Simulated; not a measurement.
# Squeezing and shearing antifluorite-type Li2O, size series (96 atoms)

Aim: relax antifluorite-type Li2O, size series (96 atoms), then change its volume and shape to read moduli from the stress.

Program: an electronic-structure code. Level of theory: Kohn-Sham DFT, revPBE, PAW (set soft_2), plane waves. Results are calculated unless marked as measured.

### 1. Starting point

The cell holds 96 atoms: 32 O and 64 Li. Cell: a = 9.220 Å, b = 9.220 Å, c = 9.220 Å, α = 90.0°, β = 90.0°, γ = 90.0°. It derives from Li2O (fluorite-type), repeated 2×2×2. Antifluorite-type Li2O (a = 4.61 Å), 2 x 2 x 2 conventional cells; every coordinate displaced by a Gaussian of 0.03 Å.

Limits known from the start: Only the Γ point is sampled.

### 2. Single point at the start

A single point comes first, to see the forces before anything moves.

Contents of input.yaml:

```yaml
crystal:
  lattice:
    - [9.22, 0.0, 0.0]
    - [0.0, 9.22, 0.0]
    - [0.0, 0.0, 9.22]
  atoms:
    - { symbol: O, position: [0.99673, 0.00358, 0.00283] }
    - { symbol: Li, position: [0.12332, 0.12752, 0.13041] }
    - { symbol: Li, position: [0.37912, 0.37608, 0.37422] }
    - { symbol: O, position: [0.00208, 0.24535, 0.24943] }
    - { symbol: Li, position: [0.12365, 0.37147, 0.37718] }
    - { symbol: Li, position: [0.37206, 0.11852, 0.12259] }
    - { symbol: O, position: [0.2525, 0.00186, 0.2461] }
    - { symbol: Li, position: [0.36604, 0.11473, 0.37722] }
    - { symbol: Li, position: [0.12033, 0.37229, 0.1179] }
    - { symbol: O, position: [0.25366, 0.24914, 0.99943] }
    - { symbol: Li, position: [0.37702, 0.37543, 0.1227] }
    - { symbol: Li, position: [0.12518, 0.125, 0.36779] }
    - { symbol: O, position: [0.0073, 0.0015, 0.50371] }
    - { symbol: Li, position: [0.12851, 0.12671, 0.62414] }
    - { symbol: Li, position: [0.37749, 0.37256, 0.87084] }
    - { symbol: O, position: [0.99256, 0.24749, 0.74806] }
    - { symbol: Li, position: [0.12388, 0.37879, 0.88127] }
    - { symbol: Li, position: [0.37968, 0.1286, 0.62845] }
    - { symbol: O, position: [0.24875, 0.00525, 0.7488] }
    - { symbol: Li, position: [0.36826, 0.12395, 0.87296] }
    - { symbol: Li, position: [0.12908, 0.37479, 0.62567] }
    - { symbol: O, position: [0.25201, 0.24672, 0.50058] }
    - { symbol: Li, position: [0.37357, 0.37215, 0.62689] }
    - { symbol: Li, position: [0.12745, 0.12289, 0.87986] }
    - { symbol: O, position: [0.00192, 0.50141, 0.99323] }
    - { symbol: Li, position: [0.12571, 0.62366, 0.11906] }
    - { symbol: Li, position: [0.37537, 0.87322, 0.37307] }
    - { symbol: O, position: [0.99992, 0.75289, 0.24892] }
    - { symbol: Li, position: [0.12344, 0.87489, 0.37916] }
    - { symbol: Li, position: [0.37416, 0.63133, 0.12352] }
    - { symbol: O, position: [0.25534, 0.49752, 0.24646] }
    - { symbol: Li, position: [0.36911, 0.6229, 0.37395] }
    - { symbol: Li, position: [0.12226, 0.87672, 0.12123] }
    - { symbol: O, position: [0.25069, 0.74911, 0.00141] }
    - { symbol: Li, position: [0.37945, 0.87856, 0.12396] }
    - { symbol: Li, position: [0.12657, 0.62106, 0.38102] }
    - { symbol: O, position: [0.99865, 0.49366, 0.49829] }
    - { symbol: Li, position: [0.1304, 0.62634, 0.6262] }
    - { symbol: Li, position: [0.37049, 0.87104, 0.87664] }
    - { symbol: O, position: [0.99645, 0.75517, 0.74733] }
    - { symbol: Li, position: [0.13059, 0.87144, 0.87565] }
    - { symbol: Li, position: [0.37397, 0.62666, 0.62641] }
    - { symbol: O, position: [0.24998, 0.50282, 0.75144] }
    - { symbol: Li, position: [0.37339, 0.62726, 0.87332] }
    - { symbol: Li, position: [0.12226, 0.87296, 0.6284] }
    - { symbol: O, position: [0.25092, 0.75247, 0.50237] }
    - { symbol: Li, position: [0.3765, 0.87523, 0.62783] }
    - { symbol: Li, position: [0.12899, 0.62599, 0.87919] }
    - { symbol: O, position: [0.50263, 0.00115, 0.0023] }
    - { symbol: Li, position: [0.62204, 0.12761, 0.13222] }
    - { symbol: Li, position: [0.87312, 0.37242, 0.37057] }
    - { symbol: O, position: [0.49827, 0.25108, 0.24524] }
    - { symbol: Li, position: [0.61801, 0.37311, 0.37873] }
    - { symbol: Li, position: [0.87645, 0.12406, 0.12756] }
    - { symbol: O, position: [0.75848, 0.00187, 0.25127] }
    - { symbol: Li, position: [0.87236, 0.12, 0.37139] }
    - { symbol: Li, position: [0.62282, 0.37025, 0.12115] }
    - { symbol: O, position: [0.75206, 0.25125, 0.99791] }
    - { symbol: Li, position: [0.87175, 0.37391, 0.12722] }
    - { symbol: Li, position: [0.62674, 0.12378, 0.37767] }
    - { symbol: O, position: [0.50033, 0.99566, 0.49875] }
    - { symbol: Li, position: [0.62423, 0.12533, 0.6219] }
    - { symbol: Li, position: [0.87532, 0.37611, 0.87465] }
    - { symbol: O, position: [0.49317, 0.2529, 0.75257] }
    - { symbol: Li, position: [0.62675, 0.37704, 0.87816] }
    - { symbol: Li, position: [0.87675, 0.12459, 0.62351] }
    - { symbol: O, position: [0.75145, 0.99642, 0.74717] }
    - { symbol: Li, position: [0.87896, 0.12577, 0.8814] }
    - { symbol: Li, position: [0.62602, 0.37457, 0.62342] }
    - { symbol: O, position: [0.75585, 0.25014, 0.50112] }
    - { symbol: Li, position: [0.87475, 0.37184, 0.62155] }
    - { symbol: Li, position: [0.62206, 0.12583, 0.87035] }
    - { symbol: O, position: [0.49618, 0.49562, 0.00179] }
    - { symbol: Li, position: [0.62596, 0.62679, 0.12571] }
    - { symbol: Li, position: [0.87472, 0.87141, 0.37294] }
    - { symbol: O, position: [0.49472, 0.75241, 0.24963] }
    - { symbol: Li, position: [0.62539, 0.87302, 0.37484] }
    - { symbol: Li, position: [0.87805, 0.62229, 0.12354] }
    [... 12 atom lines left out ...]
    - { symbol: O, position: [0.74778, 0.49458, 0.75106] }
    - { symbol: Li, position: [0.87251, 0.629, 0.87] }
    - { symbol: Li, position: [0.62723, 0.87151, 0.62429] }
    - { symbol: O, position: [0.74986, 0.74928, 0.49522] }
    - { symbol: Li, position: [0.87587, 0.8762, 0.62252] }
    - { symbol: Li, position: [0.6256, 0.62661, 0.87265] }
kpoints:
  mp_grid: { grid: [1, 1, 1] }
hamiltonian:
  xc: revpbe
scf:
  occupations: { method: fixed }
output:
  forces: true
```

Launch:

```console
dft run input.yaml --threads 4 --pin off --max-ram 8192MiB --backend cpu --events-out ev --progress --plain --runs-dir out
```

Numbers of over 12 decimals in the logs are rounded to 6 here.

The log of the run:

```text
[...]
Pseudopotentials: kind: paw
Pseudopotential: O, paw, valence charge 6, recommended cutoff 420 eV (normal), O.paw
Pseudopotential: Li, paw, valence charge 3, recommended cutoff 420 eV (normal), Li.paw
[... 5 lines on functional and potentials left out ...]
Crystal: 96 atoms, lattice volume = 783.777 Å³
Basis set: ecut = 420 eV, 15419 PW (Γ), exchange–correlation on 128×128×128 points (8 copies of the dense FFT grid, shifted against one another)
Bands: 288, of which v1, the nominal top of the filled ones, is band 192 counted from 1 (191 counted from 0)
Symmetry: 1 space group operations
Space group: P1 (ITA 1), of the structure as read, at distance tolerance 9.2e-5 Å
k-points: 1
[... 6 lines on functional and potentials left out ...]
Initial density: superposition of atomic densities (neutral atoms: chi_scale 0, normalization atom), corrected by the library's trained network
Initial wavefunctions: pseudopotential atomic-orbital guess
[...]
SCF iter   1: F=—  HF=-31426.463694 eV  |F-HF|=—  |Δ(HF+E_count)|=         —  Δρ=3.75e-3  dr2=1.19e-1  ethr=1.77e-3  ⟨swp⟩=5.0  Hψ=872  notcnv=0  defer=92
preconditioner: auto → Resta (q_TF=auto, 2.422 Å⁻¹)  ε∞=2.7  [insulator: Δε(μ)=5.047 eV  Ē_g=16.100 eV  n_scr=178 (ndim 8)  ℏωp=21.2 eV  f_vac=0.000  ε∞_Penn≈2.7]
SCF iter   2: F=—  HF=-31426.406708 eV  |F-HF|=—  |Δ(HF+E_count)|=   5.70e-2  Δρ=1.85e-3  dr2=9.11e-3  ethr=3.10e-5  ⟨swp⟩=2.0  Hψ=390  notcnv=0  defer=94
SCF iter   3: F=—  HF=-31426.404363 eV  |F-HF|=—  |Δ(HF+E_count)|=   2.35e-3  Δρ=7.01e-4  dr2=3.27e-3  ethr=2.37e-6  ⟨swp⟩=4.0  Hψ=391  notcnv=0  defer=54
automatic band count: iteration 3 solves 248 bands in place of 288: the levels show a gap, and the empty bands left out lie too high to hold charge; the band table lists the bands solved (type scf.n_extra_bands for more)
SCF iter   4: F=—  HF=-31426.404390 eV  |F-HF|=—  |Δ(HF+E_count)|=   2.70e-5  Δρ=1.38e-4  dr2=1.34e-4  ethr=8.53e-7  ⟨swp⟩=3.0  Hψ=390  notcnv=0  defer=54
SCF iter   5: F=—  HF=-31426.404517 eV  |F-HF|=—  |Δ(HF+E_count)|=   1.27e-4  Δρ=9.76e-5  dr2=5.82e-5  ethr=3.49e-8  ⟨swp⟩=2.0  Hψ=324  notcnv=0  defer=52
SCF iter   6: F=—  HF=-31426.404898 eV  |F-HF|=—  |Δ(HF+E_count)|=   3.81e-4  Δρ=1.90e-5  dr2=1.90e-6  ethr=1.52e-8  ⟨swp⟩=2.0  Hψ=324  notcnv=0  defer=52
SCF iter   7: F=—  HF=-31426.404903 eV  |F-HF|=—  |Δ(HF+E_count)|=   4.60e-6  Δρ=4.55e-6  dr2=1.53e-7  ethr=4.95e-10  ⟨swp⟩=2.0  Hψ=324  notcnv=0  defer=52
SCF iter   8: F=—  HF=-31426.404903 eV  |F-HF|=—  |Δ(HF+E_count)|=   1.78e-7  Δρ=4.15e-6  dr2=1.05e-7  ethr=2.60e-11  ⟨swp⟩=3.0  Hψ=633  notcnv=0
SCF iter   9: F=-31426.404903 eV  HF=-31426.404903 eV  |F-HF|=3.28e-9  |Δ(HF+E_count)|=   1.85e-8  Δρ=7.62e-7  dr2=2.85e-9  ethr=2.60e-11  ⟨swp⟩=3.0  Hψ=572  notcnv=0
SCF 1 converged in 9 iterations: F = -31426.404903 eV  dr2 = 2.85e-9
[...]
SCF converged after 9 iterations
Free energy (F): -31426.404903 eV
Harris-Foulkes:  -31426.404903 eV  (|F-HF|=3.28e-9)
Internal energy: -31426.404903 eV  (E = F + TS)
E sigma→0 (E₀):  -31426.404903 eV
Fermi energy:    3.174124 eV
--- Per-component energies (eV) ---
[...]
Σ components = -31426.404903   (vs F -31426.404903, Δ=0.00e0)
--- Forces (eV/Å), atoms counted from 1 ---
  atom   1  O      0.38956460    -0.40985366    -0.09668193
  atom   2  Li     0.16213861    -0.15004966    -0.34946277
  atom   3  Li    -0.26884749    -0.26773652    -0.09472171
  atom   4  O     -0.25092772     0.48195887    -0.10351622
[...]
atom  96  Li    -0.09328758    -0.10874155     0.24993297
  max |Σ_I F_I| component: 3.16e-6 eV/Å
```

Run time: 5.3 s. Hardware: 4 threads of Arm Neoverse V1, shared host; peak memory 0.87 GiB.

The r.m.s. force at the start is 0.25 eV/Å.

### 3. Cell and atoms relaxed

The cell is relaxed with the atoms, since the starting lattice needn't suit this functional.

Contents of input.yaml:

```yaml
crystal:
  lattice:
    - [9.22, 0.0, 0.0]
    - [0.0, 9.22, 0.0]
    - [0.0, 0.0, 9.22]
  atoms:
    [... the 96 atom lines of step 2 ...]
kpoints:
  mp_grid: { grid: [1, 1, 1] }
hamiltonian:
  xc: revpbe
scf:
  occupations: { method: fixed }
output:
  forces: true
relax:
  f_tol: 0.05
  max_steps: 150
  cell: {}
```

The log of the run:

```text
[...]
Crystal: 96 atoms, lattice volume = 783.777 Å³
Basis set: ecut = 420 eV, 15419 PW (Γ), exchange–correlation on 128×128×128 points (8 copies of the dense FFT grid, shifted against one another)
Bands: 288, of which v1, the nominal top of the filled ones, is band 192 counted from 1 (191 counted from 0)
Symmetry: 1 space group operations
[...]
k-points: 1
[...]
SCF iter   1: F=—  HF=-31426.463695 eV  |F-HF|=—  |Δ(HF+E_count)|=         —  Δρ=3.75e-3  dr2=1.19e-1  ethr=1.77e-3  ⟨swp⟩=5.0  Hψ=872  notcnv=0  defer=92
[...]
SCF iter   9: F=-31426.404903 eV  HF=-31426.404903 eV  |F-HF|=3.31e-9  |Δ(HF+E_count)|=   1.86e-8  Δρ=7.62e-7  dr2=2.84e-9  ethr=2.60e-11  ⟨swp⟩=3.0  Hψ=572  notcnv=0
SCF 1 converged in 9 iterations: F = -31426.404903 eV  dr2 = 2.84e-9
[...]
relax step   1: F+E_penalty+E_count = -31426.40490313 eV  Δ(F+E_penalty+E_count) = +0.000e0 eV  max|allowed force component| = 7.584e-1 eV/Å  Δτ_max = 0.0000 Å  P = +4.279 GPa  Ω = 783.777 Å³  (9 SCF iters, dr2 threshold 1.00e-7 eV, accepted)
[...]
relax step   2: F+E_penalty+E_count = -31427.23404057 eV  Δ(F+E_penalty+E_count) = -8.291e-1 eV  max|allowed force component| = 4.385e-1 eV/Å  Δτ_max = 0.0483 Å  P = +2.728 GPa  Ω = 796.130 Å³  energy of the carried Pulay correction = -3.135e-2 eV  (6 SCF iters, dr2 threshold 9.60e-6 eV, accepted)
[...]
relax step   3: F+E_penalty+E_count = -31427.67822710 eV  Δ(F+E_penalty+E_count) = -4.442e-1 eV  max|allowed force component| = 4.744e-2 eV/Å  Δτ_max = 0.0733 Å  P = -0.511 GPa  Ω = 826.140 Å³  energy of the carried Pulay correction = -1.055e-1 eV  (6 SCF iters, dr2 threshold 9.60e-6 eV, accepted)
[...]
relax step   4: F+E_penalty+E_count = -31427.70373402 eV  Δ(F+E_penalty+E_count) = -2.551e-2 eV  max|allowed force component| = 3.509e-3 eV/Å  Δτ_max = 0.0119 Å  P = +0.005 GPa  Ω = 820.745 Å³  energy of the carried Pulay correction = -9.238e-2 eV  (6 SCF iters, dr2 threshold 7.03e-7 eV, accepted)
relax step   5: F+E_penalty+E_count = -31427.79758349 eV  Δ(F+E_penalty+E_count) = -9.385e-2 eV  max|allowed force component| = 3.509e-3 eV/Å  Δτ_max = 0.0000 Å  P = +0.231 GPa  Ω = 820.745 Å³  stress off target by 2.33e-1 GPa  SCF on the basis re-selected at this cell (its energy is not comparable with the rows above)  (7 SCF iters)
[...]
relax step   6: F+E_penalty+E_count = -31427.79324778 eV  Δ(F+E_penalty+E_count) = +4.336e-3 eV  max|allowed force component| = 2.492e-3 eV/Å  Δτ_max = 0.0004 Å  P = +0.016 GPa  Ω = 823.077 Å³  energy of the carried Pulay correction = -6.147e-3 eV  (5 SCF iters, dr2 threshold 1.35e-7 eV, accepted)
[...]
relax step   7: F+E_penalty+E_count = -31427.81294942 eV  Δ(F+E_penalty+E_count) = -1.970e-2 eV  max|allowed force component| = 2.487e-3 eV/Å  Δτ_max = 0.0000 Å  P = +0.023 GPa  Ω = 823.077 Å³  stress off target by 2.42e-2 GPa  SCF on the basis re-selected at this cell (its energy is not comparable with the rows above)  (5 SCF iters)
[...]
SCF converged after 5 iterations
Free energy (F): -31427.812949 eV
[...]
Internal energy: -31427.812949 eV  (E = F + TS)
E sigma→0 (E₀):  -31427.812949 eV
Fermi energy:    2.794265 eV
[...]
Σ components = -31427.812949   (vs F -31427.812949, Δ=0.00e0)
--- Forces (eV/Å), atoms counted from 1 ---
  atom   1  O      0.00005968     0.00090893     0.00017256
  atom   2  Li     0.00045432    -0.00078549     0.00125759
  atom   3  Li     0.00020972     0.00216881     0.00011817
  atom   4  O     -0.00070221    -0.00019037    -0.00005959
[...]
atom  96  Li     0.00057332    -0.00214877    -0.00045506
  max |Σ_I F_I| component: 6.10e-6 eV/Å
--- Stress (GPa, compression-positive) ---
        0.023226       0.000682       0.000382
        0.000682       0.023390      -0.000612
        0.000382      -0.000612       0.023756
  P = ⅓ Tr σ = 0.0235 GPa (0.235 kbar)
--- Relaxed structure (5 steps of the walk, 5 accepted, 2 SCFs on fresh bases) ---
  F+E_penalty+E_count = -31427.81294942 eV   max|allowed force component| = 2.487e-3 eV/Å   (the final SCF, on the basis selected at the relaxed cell)
  cell:  # Å, volume = 823.0770 Å³
    - [9.371606, -6.690746382741105e-5, -3.7839256625063154e-5]
    - [-6.690746382741105e-5, 9.371599, 6.054297610475173e-5]
    - [-3.7839256625063154e-5, 6.054297610475173e-5, 9.371578]
  atoms:
    - { symbol: O, position: [0.999960, -0.000328547, -2.321965786815296e-5] }
    - { symbol: Li, position: [0.124946, 0.124707, 0.124882] }
    - { symbol: Li, position: [0.374984, 0.374498, 0.374940] }
    - { symbol: O, position: [-5.4221478908678056e-5, 0.249679, 0.249982] }
[...]
- { symbol: Li, position: [0.624931, 0.624883, 0.875000] }
```

It took 32 s on 4 threads; peak memory 0.89 GiB; 2 min of CPU time.

The relaxation converged after 5 steps, with a largest force component of 0.0025 eV/Å.

### 4. Single point at the relaxed geometry

The electronic structure is read at the final geometry, in a run of its own.

Contents of input.yaml:

```yaml
crystal:
  lattice:
    - [9.37161, -7.0e-05, -4.0e-05]
    - [-7.0e-05, 9.3716, 6.0e-05]
    - [-4.0e-05, 6.0e-05, 9.37158]
  atoms:
    - { symbol: O, position: [0.99996, 0.99967, 0.99998] }
    - { symbol: Li, position: [0.12495, 0.12471, 0.12488] }
    - { symbol: Li, position: [0.37498, 0.3745, 0.37494] }
    - { symbol: O, position: [0.99995, 0.24968, 0.24998] }
    - { symbol: Li, position: [0.125, 0.37476, 0.37507] }
    - { symbol: Li, position: [0.37495, 0.12486, 0.12503] }
    [... 84 atom lines left out ...]
    - { symbol: O, position: [0.74998, 0.49969, 0.74997] }
    - { symbol: Li, position: [0.87494, 0.62466, 0.87499] }
    - { symbol: Li, position: [0.6249, 0.87456, 0.62501] }
    - { symbol: O, position: [0.74996, 0.74968, 0.49998] }
    - { symbol: Li, position: [0.87491, 0.87476, 0.62489] }
    - { symbol: Li, position: [0.62493, 0.62488, 0.875] }
kpoints:
  mp_grid: { grid: [1, 1, 1] }
hamiltonian:
  xc: revpbe
scf:
  occupations: { method: fixed }
output:
  forces: true
  stress: true
  populations: intrinsic
  dos:
    method: { smearing: { sigma: 0.15 } }
    de: 0.1
    projected: { site_lists: { Li: [Li], O: [O] } }
  eigenvalues: true
  write_density: true
  write_potential: true
  volumetric_format: npy
```

The log of the run:

```text
[...]
Crystal: 96 atoms, lattice volume = 823.078 Å³
Basis set: ecut = 420 eV, 16135 PW (Γ), exchange–correlation on 128×128×128 points (8 copies of the dense FFT grid, shifted against one another)
Bands: 288, of which v1, the nominal top of the filled ones, is band 192 counted from 1 (191 counted from 0)
Symmetry: 1 space group operations
[...]
k-points: 1
[...]
SCF iter   1: F=—  HF=-31427.863727 eV  |F-HF|=—  |Δ(HF+E_count)|=         —  Δρ=3.62e-3  dr2=1.18e-1  ethr=1.77e-3  ⟨swp⟩=4.0  Hψ=984  notcnv=0  defer=60
[...]
SCF iter   8: F=-31427.812947 eV  HF=-31427.812947 eV  |F-HF|=5.50e-9  |Δ(HF+E_count)|=   2.05e-7  Δρ=1.08e-6  dr2=7.93e-9  ethr=2.60e-11  ⟨swp⟩=24.0  Hψ=2595  notcnv=0
SCF 1 converged in 8 iterations: F = -31427.812947 eV  dr2 = 7.93e-9
[...]
SCF converged after 8 iterations
Free energy (F): -31427.812947 eV
[...]
Internal energy: -31427.812947 eV  (E = F + TS)
E sigma→0 (E₀):  -31427.812947 eV
Fermi energy:    2.794246 eV
[...]
--- Forces (eV/Å), atoms counted from 1 ---
  atom   1  O      0.00018568     0.00122415    -0.00007602
  atom   2  Li     0.00037384    -0.00095050     0.00133029
  atom   3  Li     0.00025570     0.00198201     0.00011682
  atom   4  O     -0.00106333    -0.00027701     0.00015997
  atom   5  Li    -0.00051409    -0.00081927    -0.00086351
  atom   6  Li     0.00035007    -0.00223937    -0.00043352
  atom   7  O     -0.00009744     0.00160332     0.00024335
  atom   8  Li     0.00146838     0.00124829    -0.00061965
  atom   9  Li     0.00051471    -0.00081652    -0.00137468
  atom  10  O     -0.00125853    -0.00060126    -0.00082841
  atom  11  Li     0.00096621    -0.00151192     0.00031875
  atom  12  Li     0.00222845    -0.00075977     0.00022763
  atom  13  O     -0.00072139     0.00020320    -0.00000717
  atom  14  Li    -0.00118050    -0.00005082     0.00076011
[...]
atom  95  Li     0.00081736    -0.00087355     0.00142084
  atom  96  Li     0.00071303    -0.00202977    -0.00044866
  max |Σ_I F_I| component: 8.48e-6 eV/Å
--- Stress (GPa, compression-positive) ---
        0.023103       0.000723       0.000403
        0.000723       0.023326      -0.000604
        0.000403      -0.000604       0.023678
  P = ⅓ Tr σ = 0.0234 GPa (0.234 kbar)
--- Band table (eV) ---
[...]
--- intrinsic populations: 96 sites ---
  site symbol       q [e]
     0      O      7.4513
     1     Li      2.2743
     2     Li      2.2743
[...]
95     Li      2.2743
  spilling = 0.000000 (of n_electrons = 384.000000)
```

It took 9.8 s on 4 threads; peak memory 0.96 GiB.

The run gave:

- free energy: -31427.8129 eV
- free energy per atom: -327.3731 eV/atom
- SCF cycles: 8
- pressure: 0.02337 GPa
- r.m.s. force component: 0.00092 eV/Å
- longest force: 0.00285 eV/Å
- Fermi energy: 2.794 eV
- gap (highest filled to lowest empty level): 5.013 eV

(Continued in part 2 of 3.)

[Logs are printed without paths, hosts, clocks, repeated set-up lines and the standing remarks that a program may print on its own settings, such as how far it seeks lower states.]

[Hosts, paths, dates, database ids (printed as entryN), source tags and the programs' standing remarks are cut or masked in the printed files.]
